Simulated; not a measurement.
# CdF2 (model cell, started as CdI2 type): a soft mode frozen in, part 2 of 3

Wanted: the energy along a soft mode of CdF2 (model cell, started as CdI2 type) and the structure at the end.

DFT LDA, scalar-relativistic, plane waves, PAW.

So far, highest frequency on the path or at a solved wavevector (cm⁻¹): step 2 (response at finite wavevector) 424. Also lowest frequency on the path (cm⁻¹): step 2 -70.8.

The structure was built from a prototype and need not be the compound's stable phase.

**6. Relaxation from the frozen mode**

Starting from the lowest point found, all atoms and the cell are let go, so that strain and other modes of the same symmetry can join in.

Contents of input.yaml:

```yaml
crystal:
  lattice:
    - [-3.4541893859, 0.0, 0.0]
    - [0.0, 0.0, -3.9035812096]
    - [-1.0e-10, -5.9828315153, 0.0]
  atoms:
    - { symbol: Cd, position: [0.0, -0.0358616465, 0.0002953338] }
    - { symbol: Cd, position: [0.5, 0.0358616465, 0.4997046662] }
    - { symbol: F, position: [0.5, 0.7461897156, 0.1769280847] }
    - { symbol: F, position: [1.0, 0.7603269285, 0.6564052486] }
    - { symbol: F, position: [0.0, 0.2538102844, 0.3230719153] }
    - { symbol: F, position: [0.5, 0.2396730715, 0.8435947514] }
kpoints:
  mp_grid: { grid: [6, 6, 4] }
hamiltonian:
  xc: lda
scf:
  occupations: { method: fixed }
output:
  forces: true
  stress: true
  eigenvalues: true
relax:
  adjacent_minimum: "off"
  f_tol: 0.002
  max_steps: 120
  cell: { stress_tol: 0.03 }
```

Started as:

```console
$ dft run input.yaml --threads 4 --pin off --max-ram 7168MiB --backend cpu --events-out ev --progress --plain --runs-dir out
```

Numbers of over 12 decimals in the logs are rounded to 6 here.

Output:

```text
[...]
Crystal: 6 atoms, lattice volume = 80.671 Å³
Basis set: ecut = 420 eV, 1565 PW (Γ)
Bands: 41, of which v1, the nominal top of the filled ones, is band 34 counted from 1 (33 counted from 0)
Symmetry: 4 space group operations
[...]
k-points: 56 of 144
[...]
SCF iter   1: F=—  HF=-19412.002486 eV  |F-HF|=—  |Δ(HF+E_count)|=         —  Δρ=2.27e-2  dr2=3.02e-1  ethr=1.77e-3  ⟨swp⟩=4.3  Hψ=7327  notcnv=0  defer=276
[...]
SCF iter   8: F=-19411.912028 eV  HF=-19411.912028 eV  |F-HF|=2.64e-9  |Δ(HF+E_count)|=   7.34e-9  Δρ=3.75e-6  dr2=1.31e-8  ethr=1.47e-10  ⟨swp⟩=9.6  Hψ=10274  notcnv=0
SCF 1 converged in 8 iterations: F = -19411.912028 eV  dr2 = 1.31e-8
[...]
relax step   1: F+E_penalty+E_count = -19411.91202811 eV  Δ(F+E_penalty+E_count) = +0.000e0 eV  max|allowed force component| = 3.606e-2 eV/Å  Δτ_max = 0.0000 Å  P = -0.543 GPa  Ω = 80.671 Å³  (8 SCF iters, dr2 threshold 1.00e-7 eV, accepted)
Crystal: 6 atoms, lattice volume = 80.201 Å³
[...]
iter 1 solved again at ethr=1.49e-6 eV; its pass at ethr=3.10e-3 eV (dr2=1.01e-3 eV) is discarded
[...]
SCF iter   5: F=-19411.915515 eV  HF=-19411.915515 eV  |F-HF|=3.62e-8  |Δ(HF+E_count)|=   5.78e-7  Δρ=1.89e-5  dr2=1.93e-7  ethr=8.82e-10  ⟨swp⟩=8.7  Hψ=10448  notcnv=0
SCF 2 converged in 5 iterations: F = -19411.915515 eV  dr2 = 1.93e-7
relax step   2: F+E_penalty+E_count = -19411.91551518 eV  Δ(F+E_penalty+E_count) = -3.487e-3 eV  max|allowed force component| = 1.601e-2 eV/Å  Δτ_max = 0.0037 Å  P = -0.004 GPa  Ω = 80.201 Å³  energy of the carried Pulay correction = +2.487e-3 eV  (5 SCF iters, dr2 threshold 6.00e-7 eV, accepted)
Crystal: 6 atoms, lattice volume = 80.137 Å³
[...]
SCF iter   5: F=-19411.916271 eV  HF=-19411.916271 eV  |F-HF|=3.23e-9  |Δ(HF+E_count)|=   9.00e-7  Δρ=5.00e-6  dr2=2.49e-8  ethr=8.87e-11  ⟨swp⟩=8.0  Hψ=11949  notcnv=0
SCF 3 converged in 5 iterations: F = -19411.916271 eV  dr2 = 2.49e-8
relax step   3: F+E_penalty+E_count = -19411.91627103 eV  Δ(F+E_penalty+E_count) = -7.558e-4 eV  max|allowed force component| = 2.138e-2 eV/Å  Δτ_max = 0.0067 Å  P = +0.093 GPa  Ω = 80.137 Å³  energy of the carried Pulay correction = +2.828e-3 eV  (5 SCF iters, dr2 threshold 6.03e-8 eV, accepted)
[... from here on, the SCF cycles and remarks between the steps are left out ...]
relax step   4: F+E_penalty+E_count = -19411.91916266 eV  Δ(F+E_penalty+E_count) = -2.892e-3 eV  max|allowed force component| = 4.546e-2 eV/Å  Δτ_max = 0.0265 Å  P = +0.240 GPa  Ω = 79.834 Å³  energy of the carried Pulay correction = +4.443e-3 eV  (7 SCF iters, dr2 threshold 8.57e-8 eV, accepted)
relax step   5: F+E_penalty+E_count = -19411.96146837 eV  Δ(F+E_penalty+E_count) = -4.231e-2 eV  max|allowed force component| = 3.206e-1 eV/Å  Δτ_max = 0.1753 Å  P = -0.193 GPa  Ω = 78.311 Å³  energy of the carried Pulay correction = +1.266e-2 eV  (8 SCF iters, dr2 threshold 2.86e-7 eV, accepted)
relax step   6: F+E_penalty+E_count = -19412.12416453 eV  Δ(F+E_penalty+E_count) = -1.627e-1 eV  max|allowed force component| = 5.173e-1 eV/Å  Δτ_max = 0.1946 Å  P = -1.188 GPa  Ω = 76.508 Å³  energy of the carried Pulay correction = +2.258e-2 eV  (8 SCF iters, dr2 threshold 6.00e-7 eV, accepted)
relax step   7: F+E_penalty+E_count = -19412.26863323 eV  Δ(F+E_penalty+E_count) = -1.445e-1 eV  max|allowed force component| = 3.121e-1 eV/Å  Δτ_max = 0.2000 Å  P = -0.416 GPa  Ω = 75.846 Å³  energy of the carried Pulay correction = +2.628e-2 eV  (8 SCF iters, dr2 threshold 6.00e-7 eV, accepted)
relax step   8: F+E_penalty+E_count = -19412.23385400 eV  Δ(F+E_penalty+E_count) = +3.478e-2 eV  max|allowed force component| = 4.873e-1 eV/Å  Δτ_max = 0.0534 Å  P = -0.834 GPa  Ω = 76.631 Å³  energy of the carried Pulay correction = +2.189e-2 eV  (6 SCF iters, dr2 threshold 6.00e-7 eV, rejected (line search))
relax step   9: F+E_penalty+E_count = -19412.28834068 eV  Δ(F+E_penalty+E_count) = -1.971e-2 eV  max|allowed force component| = 7.391e-2 eV/Å  Δτ_max = 0.0312 Å  P = +0.053 GPa  Ω = 75.482 Å³  energy of the carried Pulay correction = +2.833e-2 eV  (11 SCF iters, accepted)
relax step  10: F+E_penalty+E_count = -19412.29455665 eV  Δ(F+E_penalty+E_count) = -6.216e-3 eV  max|allowed force component| = 4.553e-2 eV/Å  Δτ_max = 0.0635 Å  P = +0.344 GPa  Ω = 75.897 Å³  energy of the carried Pulay correction = +2.599e-2 eV  (7 SCF iters, dr2 threshold 5.33e-7 eV, accepted)
relax step  11: F+E_penalty+E_count = -19412.29429882 eV  Δ(F+E_penalty+E_count) = +2.578e-4 eV  max|allowed force component| = 4.201e-3 eV/Å  Δτ_max = 0.0052 Å  P = +0.007 GPa  Ω = 76.054 Å³  energy of the carried Pulay correction = +2.511e-2 eV  (5 SCF iters, dr2 threshold 5.98e-7 eV, accepted)
relax step  12: F+E_penalty+E_count = -19412.29416362 eV  Δ(F+E_penalty+E_count) = +1.352e-4 eV  max|allowed force component| = 6.423e-4 eV/Å  Δτ_max = 0.0020 Å  P = +0.007 GPa  Ω = 76.081 Å³  energy of the carried Pulay correction = +2.496e-2 eV  (6 SCF iters, dr2 threshold 4.23e-9 eV, accepted)
relax step  13: F+E_penalty+E_count = -19412.34596856 eV  Δ(F+E_penalty+E_count) = -5.180e-2 eV  max|allowed force component| = 5.769e-3 eV/Å  Δτ_max = 0.0000 Å  P = +0.895 GPa  Ω = 76.081 Å³  stress off target by 2.38e0 GPa  SCF on the basis re-selected at this cell (its energy is not comparable with the rows above)  (8 SCF iters)
relax step  14: F+E_penalty+E_count = -19412.39011224 eV  Δ(F+E_penalty+E_count) = -4.414e-2 eV  max|allowed force component| = 2.878e-2 eV/Å  Δτ_max = 0.0989 Å  P = +0.532 GPa  Ω = 77.104 Å³  energy of the carried Pulay correction = -5.647e-3 eV  (7 SCF iters, dr2 threshold 6.00e-7 eV, accepted)
relax step  15: F+E_penalty+E_count = -19412.39551903 eV  Δ(F+E_penalty+E_count) = -5.407e-3 eV  max|allowed force component| = 3.320e-2 eV/Å  Δτ_max = 0.1015 Å  P = -0.866 GPa  Ω = 77.802 Å³  energy of the carried Pulay correction = -9.348e-3 eV  (7 SCF iters, dr2 threshold 6.00e-7 eV, accepted)
relax step  16: F+E_penalty+E_count = -19412.40365909 eV  Δ(F+E_penalty+E_count) = -8.140e-3 eV  max|allowed force component| = 3.751e-2 eV/Å  Δτ_max = 0.0186 Å  P = +0.321 GPa  Ω = 76.929 Å³  energy of the carried Pulay correction = -4.605e-3 eV  (6 SCF iters, dr2 threshold 6.00e-7 eV, accepted)
[...]
relax step  20: F+E_penalty+E_count = -19412.45137948 eV  Δ(F+E_penalty+E_count) = -4.876e-2 eV  max|allowed force component| = 3.245e-3 eV/Å  Δτ_max = 0.0000 Å  P = +0.893 GPa  Ω = 77.177 Å³  stress off target by 2.36e0 GPa  SCF on the basis re-selected at this cell (its energy is not comparable with the rows above)  (8 SCF iters)
relax step  21: F+E_penalty+E_count = -19412.50904554 eV  Δ(F+E_penalty+E_count) = -5.767e-2 eV  max|allowed force component| = 7.676e-2 eV/Å  Δτ_max = 0.1632 Å  P = +0.867 GPa  Ω = 75.978 Å³  energy of the carried Pulay correction = +6.330e-3 eV  (8 SCF iters, dr2 threshold 6.00e-7 eV, accepted)
relax step  22: F+E_penalty+E_count = -19412.57167385 eV  Δ(F+E_penalty+E_count) = -6.263e-2 eV  max|allowed force component| = 2.364e-1 eV/Å  Δτ_max = 0.1682 Å  P = -0.006 GPa  Ω = 74.530 Å³  energy of the carried Pulay correction = +1.297e-2 eV  (8 SCF iters, dr2 threshold 6.00e-7 eV, accepted)
relax step  23: F+E_penalty+E_count = -19412.52373433 eV  Δ(F+E_penalty+E_count) = +4.794e-2 eV  max|allowed force component| = 5.534e-1 eV/Å  Δτ_max = 0.1571 Å  P = +2.230 GPa  Ω = 72.399 Å³  energy of the carried Pulay correction = +2.102e-2 eV  (8 SCF iters, dr2 threshold 6.00e-7 eV, rejected (line search))
relax step  24: F+E_penalty+E_count = -19412.61981679 eV  Δ(F+E_penalty+E_count) = -4.814e-2 eV  max|allowed force component| = 1.014e-1 eV/Å  Δτ_max = 0.0953 Å  P = +0.120 GPa  Ω = 73.871 Å³  energy of the carried Pulay correction = +1.568e-2 eV  (11 SCF iters, accepted)
relax step  25: F+E_penalty+E_count = -19412.63415674 eV  Δ(F+E_penalty+E_count) = -1.434e-2 eV  max|allowed force component| = 9.512e-3 eV/Å  Δτ_max = 0.0898 Å  P = -0.176 GPa  Ω = 73.808 Å³  energy of the carried Pulay correction = +1.594e-2 eV  (6 SCF iters, dr2 threshold 6.00e-7 eV, accepted)
relax step  26: F+E_penalty+E_count = -19412.63496131 eV  Δ(F+E_penalty+E_count) = -8.046e-4 eV  max|allowed force component| = 1.868e-3 eV/Å  Δτ_max = 0.0131 Å  P = +0.072 GPa  Ω = 73.673 Å³  energy of the carried Pulay correction = +1.646e-2 eV  (6 SCF iters, dr2 threshold 1.58e-7 eV, accepted)
relax step  27: F+E_penalty+E_count = -19412.63484112 eV  Δ(F+E_penalty+E_count) = +1.202e-4 eV  max|allowed force component| = 2.692e-4 eV/Å  Δτ_max = 0.0019 Å  P = +0.001 GPa  Ω = 73.709 Å³  energy of the carried Pulay correction = +1.632e-2 eV  (5 SCF iters, dr2 threshold 1.92e-8 eV, accepted)
relax step  28: F+E_penalty+E_count = -19412.68307080 eV  Δ(F+E_penalty+E_count) = -4.823e-2 eV  max|allowed force component| = 1.684e-3 eV/Å  Δτ_max = 0.0000 Å  P = +1.207 GPa  Ω = 73.709 Å³  stress off target by 2.61e0 GPa  SCF on the basis re-selected at this cell (its energy is not comparable with the rows above)  (7 SCF iters)
relax step  29: F+E_penalty+E_count = -19412.69665298 eV  Δ(F+E_penalty+E_count) = -1.358e-2 eV  max|allowed force component| = 3.597e-3 eV/Å  Δτ_max = 0.0129 Å  P = +0.308 GPa  Ω = 74.101 Å³  energy of the carried Pulay correction = -2.128e-3 eV  (5 SCF iters, dr2 threshold 6.00e-7 eV, accepted)
relax step  30: F+E_penalty+E_count = -19412.69613467 eV  Δ(F+E_penalty+E_count) = +5.183e-4 eV  max|allowed force component| = 1.150e-3 eV/Å  Δτ_max = 0.0022 Å  P = -0.023 GPa  Ω = 74.269 Å³  energy of the carried Pulay correction = -3.088e-3 eV  (4 SCF iters, dr2 threshold 6.00e-7 eV, accepted)
relax step  31: F+E_penalty+E_count = -19412.69621545 eV  Δ(F+E_penalty+E_count) = -8.077e-5 eV  max|allowed force component| = 5.147e-5 eV/Å  Δτ_max = 0.0002 Å  P = -0.001 GPa  Ω = 74.256 Å³  energy of the carried Pulay correction = -3.010e-3 eV  (5 SCF iters, dr2 threshold 2.43e-9 eV, accepted)
relax step  32: F+E_penalty+E_count = -19412.70222254 eV  Δ(F+E_penalty+E_count) = -6.007e-3 eV  max|allowed force component| = 1.084e-3 eV/Å  Δτ_max = 0.0000 Å  P = +0.133 GPa  Ω = 74.256 Å³  stress off target by 4.43e-1 GPa  SCF on the basis re-selected at this cell (its energy is not comparable with the rows above)  (6 SCF iters)
relax step  33: F+E_penalty+E_count = -19412.70249222 eV  Δ(F+E_penalty+E_count) = -2.697e-4 eV  max|allowed force component| = 7.695e-4 eV/Å  Δτ_max = 0.0027 Å  P = +0.006 GPa  Ω = 74.324 Å³  energy of the carried Pulay correction = -4.007e-4 eV  (4 SCF iters, dr2 threshold 4.90e-7 eV, accepted)
relax step  34: F+E_penalty+E_count = -19412.70310286 eV  Δ(F+E_penalty+E_count) = -6.106e-4 eV  max|allowed force component| = 5.639e-4 eV/Å  Δτ_max = 0.0000 Å  P = +0.010 GPa  Ω = 74.324 Å³  stress off target by 9.06e-2 GPa  SCF on the basis re-selected at this cell (its energy is not comparable with the rows above)  (6 SCF iters)
relax step  35: F+E_penalty+E_count = -19412.70312552 eV  Δ(F+E_penalty+E_count) = -2.267e-5 eV  max|allowed force component| = 1.347e-4 eV/Å  Δτ_max = 0.0008 Å  P = +0.002 GPa  Ω = 74.328 Å³  energy of the carried Pulay correction = -2.114e-5 eV  (3 SCF iters, dr2 threshold 2.05e-8 eV, accepted)
[...]
SCF iter   5: F=-19412.703141 eV  HF=-19412.703141 eV  |F-HF|=3.64e-12  |Δ(HF+E_count)|=  2.91e-11  Δρ=9.20e-8  dr2=4.01e-12  ethr=1.00e-12  ⟨swp⟩=10.0  Hψ=11689  notcnv=0
SCF 36 converged in 5 iterations: F = -19412.703141 eV  dr2 = 4.01e-12
relax step  36: F+E_penalty+E_count = -19412.70314099 eV  Δ(F+E_penalty+E_count) = -1.547e-5 eV  max|allowed force component| = 8.499e-5 eV/Å  Δτ_max = 0.0000 Å  P = +0.002 GPa  Ω = 74.328 Å³  stress off target by 2.47e-2 GPa  SCF on the basis re-selected at this cell (its energy is not comparable with the rows above)  (5 SCF iters)
[...]
SCF converged after 5 iterations
Free energy (F): -19412.703141 eV
[...]
Internal energy: -19412.703141 eV  (E = F + TS)
E sigma→0 (E₀):  -19412.703141 eV
Fermi energy:    6.810081 eV
[...]
--- Forces (eV/Å), atoms counted from 1 ---
  atom   1  Cd    -0.00000000    -0.00002371     0.00001409
  atom   2  Cd     0.00000000     0.00002371    -0.00001409
  atom   3  F      0.00000000     0.00008384     0.00002547
  atom   4  F      0.00000000     0.00005059    -0.00008499
  atom   5  F     -0.00000000    -0.00008384    -0.00002547
  atom   6  F     -0.00000000    -0.00005059     0.00008499
  max |Σ_I F_I| component: 1.36e-20 eV/Å
--- Stress (GPa, compression-positive) ---
       -0.001681       0.000000       0.000000
        0.000000       0.014868       0.017308
        0.000000       0.017308      -0.005811
  P = ⅓ Tr σ = 0.0025 GPa (0.025 kbar)
--- Band table (eV; the first three rows and the last of 56) ---
  k-point 0: bands = [... 30 lower, 6.4039, 6.4059, 6.7121, 6.7126, 9.8026, 14.9627, 16.4607, 18.3840, ... 3 higher]
  k-point 1: bands = [... 30 lower, 6.3833, 6.3856, 6.6409, 6.6414, 10.5684, 13.8729, 16.5604, 18.4689, ... 3 higher]
  k-point 2: bands = [... 30 lower, 6.4812, 6.4812, 6.4816, 6.4816, 12.1255, 12.1255, 17.2622, 17.2622, ... 3 higher]
  k-point 55: bands = [... 30 lower, 6.7115, 6.7115, 6.7133, 6.7133, 14.9627, 14.9627, 16.4606, 16.4606, ... 3 higher]
--- Relaxed structure (30 steps of the walk, 28 accepted, 6 SCFs on fresh bases) ---
  F+E_penalty+E_count = -19412.70314099 eV   max|allowed force component| = 8.499e-5 eV/Å   (the final SCF, on the basis selected at the relaxed cell)
  cell:  # Å, volume = 74.3283 Å³
    - [-3.746094, 3.1307030691058166e-11, 0]
    - [-1.004790007450808e-11, -1.202298, -3.547293]
    - [-5.196525037376573e-11, -6.217987, -1.842704]
  atoms:
    - { symbol: Cd, position: [0, -1.159433428714535e-6, -3.0899828540929564e-7] }
    - { symbol: Cd, position: [0.500000, 1.1594334285991437e-6, 0.500000] }
    - { symbol: F, position: [0.500000, 0.749936, 0.249991] }
    - { symbol: F, position: [1.000000, 0.749931, 0.749991] }
    - { symbol: F, position: [0, 0.250064, 0.250009] }
    - { symbol: F, position: [0.500000, 0.250069, 0.750009] }
```

The job ended after 92 s (4 threads of Arm Neoverse V2, shared host; peak memory 0.46 GiB; 5.9 min of CPU time).

Relaxation path (22 of 36):

| step | energy less that of the first step (eV) | largest force component (eV/Å) | pressure (GPa) | volume (Å³) |
| --- | --- | --- | --- | --- |
| 1 | 0.0000 | 0.0361 | -0.54 | 80.67 |
| 3 | -0.0042 | 0.0214 | 0.09 | 80.14 |
| 4 | -0.0071 | 0.0455 | 0.24 | 79.83 |
| 6 | -0.2121 | 0.5173 | -1.19 | 76.51 |
| 8 | -0.3218 | 0.4873 | -0.83 | 76.63 |
| 9 | -0.3763 | 0.0739 | 0.05 | 75.48 |
| 11 | -0.3823 | 0.0042 | 0.01 | 76.05 |
| 13* | -0.4339 | 0.0058 | 0.89 | 76.08 |
| 14 | -0.4781 | 0.0288 | 0.53 | 77.10 |
| 16 | -0.4916 | 0.0375 | 0.32 | 76.93 |
| 18 | -0.4906 | 0.0079 | -0.02 | 77.18 |
| 19 | -0.4906 | 0.0005 | 0.00 | 77.18 |
| 21 | -0.5970 | 0.0768 | 0.87 | 75.98 |
| 23 | -0.6117 | 0.5534 | 2.23 | 72.40 |
| 24 | -0.7078 | 0.1014 | 0.12 | 73.87 |
| 26 | -0.7229 | 0.0019 | 0.07 | 73.67 |
| 28* | -0.7710 | 0.0017 | 1.21 | 73.71 |
| 29 | -0.7846 | 0.0036 | 0.31 | 74.10 |
| 31 | -0.7842 | 0.0001 | 0.00 | 74.26 |
| 33 | -0.7905 | 0.0008 | 0.01 | 74.32 |
| 34* | -0.7911 | 0.0006 | 0.01 | 74.32 |
| 36* | -0.7911 | 0.0001 | 0.00 | 74.33 |

Relaxation steps marked * repeat the geometry before them on a plane-wave basis chosen anew for their cell, so energy and pressure can jump there. Other such steps can lie between the rows shown. Relaxation steps 8, 23 were tried and not accepted.

The run keeps the 4 symmetry operations that it works with, so distortions that break them were not tested.

| cell as run | before | after | change |
| --- | --- | --- | --- |
| a (Å) | 3.454 | 3.746 | +8.5 % |
| b (Å) | 3.904 | 3.746 | -4.0 % |
| c (Å) | 5.983 | 6.485 | +8.4 % |
| α (°) | 90.00 | 54.77 | -39.1 % |
| volume (Å³/atom) | 13.45 | 12.39 | -7.9 % |

The atoms that moved most (Å, as changes of fractional coordinates times the final cell):

| atom | dx | dy | dz | length |
| --- | --- | --- | --- | --- |
| F4 | 0.000 | -0.569 | -0.136 | 0.585 |
| F6 | 0.000 | 0.569 | 0.136 | 0.585 |
| F3 | 0.000 | -0.459 | -0.148 | 0.482 |
| F5 | 0.000 | 0.459 | 0.148 | 0.482 |
| Cd2 | 0.000 | 0.041 | 0.127 | 0.133 |
| Cd1 | 0.000 | -0.041 | -0.127 | 0.133 |

Final coordinates:

```cif
data_structure
_symmetry_space_group_name_H-M 'P 1'
_symmetry_Int_Tables_number 1
_cell_length_a 3.7461
_cell_length_b 3.7455
_cell_length_c 6.4853
_cell_angle_alpha 54.770
_cell_angle_beta 90.000
_cell_angle_gamma 90.000
_cell_volume 74.33
loop_
_atom_site_label
_atom_site_type_symbol
_atom_site_fract_x
_atom_site_fract_y
_atom_site_fract_z
_atom_site_occupancy
Cd1 Cd 0.00000 0.00000 0.00000 1
Cd2 Cd 0.50000 0.00000 0.50000 1
F3 F 0.50000 0.74994 0.24999 1
F4 F 0.00000 0.74993 0.74999 1
F5 F 0.00000 0.25006 0.25001 1
F6 F 0.50000 0.25007 0.75001 1
```

Numbers from this step:

```yaml
pressure: 0.002459 GPa
gap_on_the_k_mesh: 2.992 eV
volume_per_atom: 12.39 Å³
```

The distorted start has space group P2_1/m; the relaxation ends in Fm-3m.

**7. The new phase in its own primitive cell**

The relaxed structure is symmetrised, reduced to its primitive cell and relaxed tightly, as its phonons need.

System of this step: CdF2 (model cell, started as CdI2 type). The structure is cubic, space group Fm-3m (No. 225). The conventional cell has a = 5.297 Å, b = 5.297 Å, c = 5.297 Å, α = 90.00°, β = 90.00°, γ = 90.00°. Cd has 8 F at 2.29 Å nearest. Nearest to F lie 4 Cd at 2.29 Å. Farther neighbours and most contacts between anions are not listed.

input.yaml, the sections that differ from step 6:

```yaml
crystal:
  lattice:
    - [0.0, 2.6486917283, 2.6486917283]
    - [2.6486917283, 0.0, 2.6486917283]
    - [2.6486917283, 2.6486917283, 0.0]
  atoms:
    - { symbol: Cd, position: [0.0, 0.0, 0.0] }
    - { symbol: F, position: [0.25, 0.25, 0.25] }
    - { symbol: F, position: [0.75, 0.75, 0.75] }
kpoints:
  mp_grid: { grid: [6, 6, 6] }
relax:
  adjacent_minimum: "off"
  f_tol: 0.001
  max_steps: 60
  cell: { stress_tol: 0.01 }
# hamiltonian, scf, output: as in step 6
```

Output:

```text
[...]
Crystal: 3 atoms, lattice volume = 37.164 Å³
Basis set: ecut = 420 eV, 725 PW (Γ)
Bands: 21, of which v1, the nominal top of the filled ones, is band 17 counted from 1 (16 counted from 0)
Symmetry: 48 space group operations
[...]
k-points: 16 of 216
[...]
--- Relaxed structure (1 steps of the walk, 1 accepted, 1 SCFs on fresh bases) ---
[...]
cell:  # Å, volume = 37.1642 Å³
    - [0.0, 2.6486917283, 2.6486917283]
    - [2.6486917283, 0.0, 2.6486917283]
    - [2.6486917283, 2.6486917283, 0.0]
  atoms:
    - { symbol: Cd, position: [0.0, 0.0, 0.0] }
    - { symbol: F, position: [0.25, 0.25, 0.25] }
    - { symbol: F, position: [0.750000, 0.750000, 0.750000] }
[key lines of the parts left out:]
SCF converged after 5 iterations
Free energy (F): -9706.351826 eV
Fermi energy:    6.788727 eV
P = ⅓ Tr σ = 0.0024 GPa (0.024 kbar)
```

Run time: 0.66 s. Hardware: 4 threads; peak memory 0.28 GiB; 1.9 s of CPU time.

Little changed from the start: no atom moved by 0.005 Å and no cell edge by 0.1 %.

Numbers from this step:

| Item | Value |
| --- | --- |
| pressure | 0.002382 GPa |
| gap on the k-mesh | 3.014 eV |
| direct gap on mesh | 3.398 eV |

The forces vanish by symmetry and the pressure is 0.002 GPa, within the tolerances set. The cell now holds 12.39 Å³/atom.

(Part 2 of 3 ends here.)

[Logs are printed without paths, hosts, clocks, repeated set-up lines and the standing remarks that a program may print on its own settings, such as how far it seeks lower states.]

[Hosts, paths, dates, database ids (printed as entryN), source tags and the programs' standing remarks are cut or masked in the printed files.]
